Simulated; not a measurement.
# Band gap of Ge5H2 (hydrogen-terminated (110) film, 5 layers) from density functionals to GW, part 2 of 2

Aim: the gap of Ge5H2 (hydrogen-terminated (110) film, 5 layers) at several levels of theory on one structure, with the time that each takes.

Density functionals, hybrids and G0W0, plane waves, PAW. Known limits of the many-body steps: finite bands, screening cutoff and k mesh; no spin-orbit coupling in G0W0.

So far. Step 4 (HSE06 on the 6×4×1 mesh): Over mesh and listed points the gap is 1.403 eV, from k = Γ to k = (0.000, 0.500, 0.000). The least direct gap found is 1.642 eV, at k = Γ. HSE06 against PBEsol: 1.403 − 0.679 = +0.724 eV, with the same mesh, files and cutoff, and both edges at the same k points. The program's warnings for this run: metallic iterate.

In doubt: masses and optical values from hybrid runs of this build are listed as unsure, which bears on the screening that GW takes from such a start.

### Step 6. G0W0@HSE06, 4×4×1 mesh, 685 empty bands, screening to 45 eV, PAW set soft_1 files

This step: G0W0 on HSE06, plane waves, PAW; PAW set soft_1.

input.yaml

```yaml
crystal:
  lattice:
    - [4.000810168, 0.0, 0.0]
    - [0.0, 5.658, 0.0]
    - [0.0, 0.0, 44.2]
  atoms:
    - { symbol: Ge, position: [0.0, 0.0029421802, 0.4100844888] }
    - { symbol: Ge, position: [0.0, 0.7500327669, 0.4547781632] }
    - { symbol: Ge, position: [0.5, 0.4999672331, 0.4547781632] }
    - { symbol: Ge, position: [0.5, 0.2470578198, 0.4100844888] }
    - { symbol: Ge, position: [0.0, -0.0002244837, 0.5] }
    - { symbol: Ge, position: [0.0, 0.7500327669, 0.5452218368] }
    - { symbol: Ge, position: [0.5, 0.4999672331, 0.5452218368] }
    - { symbol: Ge, position: [0.5, 0.2502244837, 0.5] }
    - { symbol: Ge, position: [0.0, 0.0029421802, 0.5899155112] }
    - { symbol: Ge, position: [0.5, 0.2470578198, 0.5899155112] }
    - { symbol: H, position: [0.0, 0.8436833107, 0.381492143] }
    - { symbol: H, position: [0.5, 0.4063166893, 0.381492143] }
    - { symbol: H, position: [0.0, 0.8436833107, 0.618507857] }
    - { symbol: H, position: [0.5, 0.4063166893, 0.618507857] }
  periodic: [true, true, false]
kpoints:
  mp_grid: { grid: [4, 4, 1] }
hamiltonian:
  xc: hse06
  pseudopotentials: { kind: paw, paw: { folder: soft_1 } }
scf:
  occupations: { method: fixed }
gw:
  n_empty_bands: 685
  ecut_chi: 45
  qp_bands: [v4, c4]
  qp_kpoints: band_edges
  screening: { model: contour_deformation }
```

On the command line:

```sh
$ dft run input.yaml --threads 3 --pin off --max-ram 92160MiB --backend cuda --events-out ev --progress --plain --runs-dir out --devices 1 --max-vram 13GiB
```

Numbers of over 12 decimals in the logs are rounded to 6 here.

The program printed:

```text
GPUs: using 1 of 1 available (devices: 1).
[...]
GPU FFT provider: cuFFT
GPU libraries: cuBLAS 13.8.2, cuFFT 12.4.0, cuSOLVER 12.3.4
Crystal: 14 atoms, lattice volume = 1000.537 Å³
Basis set: ecut = 420 eV, 19689 PW (Γ)
Bands: 87, of which v1, the nominal top of the filled ones, is band 72 counted from 1 (71 counted from 0)
Symmetry: 8 space group operations
[...]
k-points: 9 of 16
[...]
0    75     -2.4040    -7.3629    -3.3785   -11.0709  0.7815    -2.0723    -2.0745  root
     0    76     -2.1766    -6.0131    -3.1733    -9.3778  0.7944    -1.9845    -1.9852  root
[...]
8    73     -2.5866    -9.3036    -3.0899   -12.8876  0.7856    -2.0882    -2.0926  root
     8    74     -2.5866    -9.3036    -3.0899   -12.8876  0.7856    -2.0882    -2.0926  root
     8    75     -0.8049    -8.2986    -3.5948   -12.3725  0.7694    -0.3199    -0.3258  root
     8    76     -0.8049    -8.2986    -3.5948   -12.3725  0.7694    -0.3199    -0.3258  root
[key lines of the parts left out:]
Free energy (F): -43021.224339 eV
Fermi energy:    -4.633050 eV
```

The job ended after 8.9 min (1 × NVIDIA H100 80GB HBM3 (shared by 6 runs) with 3 threads of AMD EPYC 7R13 (Zen 3), shared host; peak memory 5.8 GiB; 12 min of CPU time).

Numbers from this step:

- bands summed: 757
- plane waves in the screening matrix: 683
- G0W0 gap over the corrected points: 1.843 eV
- k of the valence top: 0, 0, 0
- k of the conduction bottom: 0, 0, 0
- starting gap on the mesh: 1.432 eV
- Z at the valence top: 0.7831
- Z at the conduction bottom: 0.7858
- least direct G0W0 gap over the corrected points: 1.843 eV

Over 5 of 9 irreducible mesh points the G0W0 gap is 1.843 eV, direct, at k = Γ. The HSE06 gap of this run on the mesh is 1.432 eV. Other states bound it: the two that bound the G0W0 gap lie 1.678 eV apart in HSE06, so state for state the correction is 1.843 − 1.678 = +0.165 eV, while gap against gap it is 1.843 − 1.432 = +0.411 eV. G0W0@HSE06 against G0W0@PBEsol with 1547 bands: 1.843 − 1.462 = +0.381 eV. The runs also differ in empty bands (1475 and 685) and screening cutoff (eV) (75.0 and 45), and the conduction bottom lies at another k point, so how much of this comes from the start alone is not known.

### Step 7. All levels together

Each gap is the least one over the points named; times are wall times on shared hosts, not benchmarks. A G0W0 time includes the run's own self-consistent start. Runs with listed points see these and the mesh alone, so an edge that moves elsewhere is missed. Rows marked * are further runs, not shown as steps, whose inputs differ from the G0W0 step on the same start in the columns given; solver thresholds can differ too. Symmetry makes (0.000, 0.500, 0.000) and (0.000, -0.500, 0.000) one point.

```
       level   mesh       files, cutoff  bands summed, screening                          points  gap (eV)  valence top       conduction bottom  least direct gap (eV)     time
      PBEsol  6×4×1  soft_1 PAW, 420 eV                        -                   mesh and path     0.679            Γ   (0.000, 0.500, 0.000)                  1.015     14 s
  PBEsol+SOC  6×4×1  soft_1 PAW, 420 eV                        -          mesh and listed points     0.667            Γ   (0.000, 0.500, 0.000)                  1.003     19 s
       HSE06  6×4×1  soft_1 PAW, 420 eV                        -          mesh and listed points     1.403            Γ   (0.000, 0.500, 0.000)                  1.642    2 min
G0W0@PBEsol*  4×4×1  soft_1 PAW, 420 eV               668, 41 eV  5 of 9 irreducible mesh points     1.357            Γ  (0.000, -0.500, 0.000)                  1.413     80 s
 G0W0@PBEsol  4×4×1  soft_1 PAW, 420 eV              1547, 75 eV  5 of 9 irreducible mesh points     1.462            Γ  (0.000, -0.500, 0.000)                  1.605  1.9 min
  G0W0@HSE06  4×4×1  soft_1 PAW, 420 eV               757, 45 eV  5 of 9 irreducible mesh points     1.843            Γ                       Γ                  1.843  8.9 min
```

### Step 8. Results

```json
{"PBEsol, over mesh and path": "0.679 eV", "PBEsol+SOC, over mesh and listed points": "0.667 eV", "HSE06, over mesh and listed points": "1.403 eV", "G0W0@PBEsol (1547 bands, 4×4×1), over 5 of 9 irreducible mesh points": "1.462 eV", "G0W0@HSE06, over 5 of 9 irreducible mesh points": "1.843 eV", "known limits": "finite bands, screening cutoff and k mesh; no spin-orbit coupling in G0W0"}
```

In words: The rows run from 0.667 eV (PBEsol+SOC) to 1.843 eV (G0W0@HSE06). They differ in mesh, bands and screening cutoff of G0W0 and the points over which the gap was sought as well as in level, so only pairs that share these are like for like. PBEsol+SOC against PBEsol: 0.667 − 0.679 = −0.012 eV, with the same mesh, set of files (read in its fully relativistic form for the spin-orbit run) and cutoff, and both edges at the same k points. The spin-orbit run sees mesh and listed points alone, so its gap is an upper bound: the coupling can move an edge off these points, and the change over the zone, its sign included where it is small, is not known. HSE06 against PBEsol: 1.403 − 0.679 = +0.724 eV, with the same mesh, files and cutoff, and both edges at the same k points. G0W0@PBEsol (1547 bands, 4×4×1) moves the gap of its own start on the mesh by 1.462 − 0.671 = +0.791 eV, between the same two levels. Both edges that PBEsol shows over mesh and path lie at k points where levels were corrected. Levels at other points were not corrected, so a lower G0W0 gap elsewhere in the zone is not ruled out. G0W0@HSE06 moves the gap of its own start on the mesh by 1.843 − 1.432 = +0.411 eV, with other states at the edges (they lie 1.678 eV apart at the start). Both edges that HSE06 shows over mesh and listed points lie at k points where levels were corrected. G0W0 has the conduction bottom at another k point than that. Levels at other points were not corrected, so a lower G0W0 gap elsewhere in the zone is not ruled out. What spin-orbit coupling does to the G0W0 levels was not computed, so no sum with the G0W0 gap is formed. For G0W0@PBEsol: from 668 bands and 41 eV to 1547 bands and 75 eV the gap moves by 1.462 − 1.357 = +0.105 eV; bands and screening cutoff rise together, so their parts are not told apart. Two runs can't test a law of convergence, so the limit is not known. The other G0W0 rows are shown at one basis each (757 bands), so their distance from the limit is not known here. For G0W0@PBEsol (1547 bands, 4×4×1): the program's warnings for this run: eigensolver not converged. The G0W0 runs are scalar-relativistic. No pair of G0W0 runs that differ in the mesh alone is shown (4×4×1 is a supercell whose nearest images lie 16 Å apart), so the error from the mesh is not known here. G0W0 is shown with one set of atomic data (soft_1 PAW), so the error from the files is not known here.

[Paths, hosts, dates, memory and timing lines, banners, echoed tables and standing remarks are left out of the program output.]

[Logs are printed without paths, hosts, clocks, repeated set-up lines and the standing remarks that a program may print on its own settings, such as how far it seeks lower states.]

[Runs of the session that timed out or met a known fault of the program may be left out.]

[Cells called generated may have been cut or substituted from an entry of the Crystallography Open Database or the Materials Project.]

[Hosts, paths, dates, database ids (printed as entryN), source tags and the programs' standing remarks are cut or masked in the printed files.]
